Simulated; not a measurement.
# Calculated records

```
! title: RbFe: relaxing a made-up structure
! method: DFT, PBE, plane-wave PAW, files of the set soft_1, scalar-relativistic, ferromagnetic start, cell and ions relaxed at zero pressure; PAW set soft_1 (and 1 further level or step)
! program: unnamed code
! settings of one run: cutoff 420 eV, 6×6×6 k-mesh, Fermi-Dirac occupations, smearing width 0.05 eV, collinear spin, PAW set soft 1, starting moments 0 3 μB
! cost: 2 runs, 2.1 min in all on 4 threads of Arm Neoverse V2, shared host (the runs of this entry)
! notes: The run is spin-polarised, with a total moment of 3.21 μB a cell (absolute 3.51). Bands cross the Fermi level, so it is a metal or semimetal at this level.
! space group, relaxed: Pm-3m
! conventional cell: a = 4.267, b = 4.267, c = 4.267 Å; α = 90.0°, β = 90.0°, γ = 90.0°
! volume per atom: 38.83 Å³ (guess 42.94)
! total moment: 3.21 μB in the cell of 2 atoms
CELL_PARAMETERS angstrom
4.26660 0.00000 0.00000
0.00000 4.26660 0.00000
0.00000 0.00000 4.26660
ATOMIC_POSITIONS crystal
Rb 0.00000 0.00000 0.00000
Fe 0.50000 0.50000 0.50000
```

[Logs are printed without paths, hosts, clocks, repeated set-up lines and the standing remarks that a program may print on its own settings, such as how far it seeks lower states.]

[Hosts, paths, dates, database ids (printed as entryN), source tags and the programs' standing remarks are cut or masked in the printed files.]
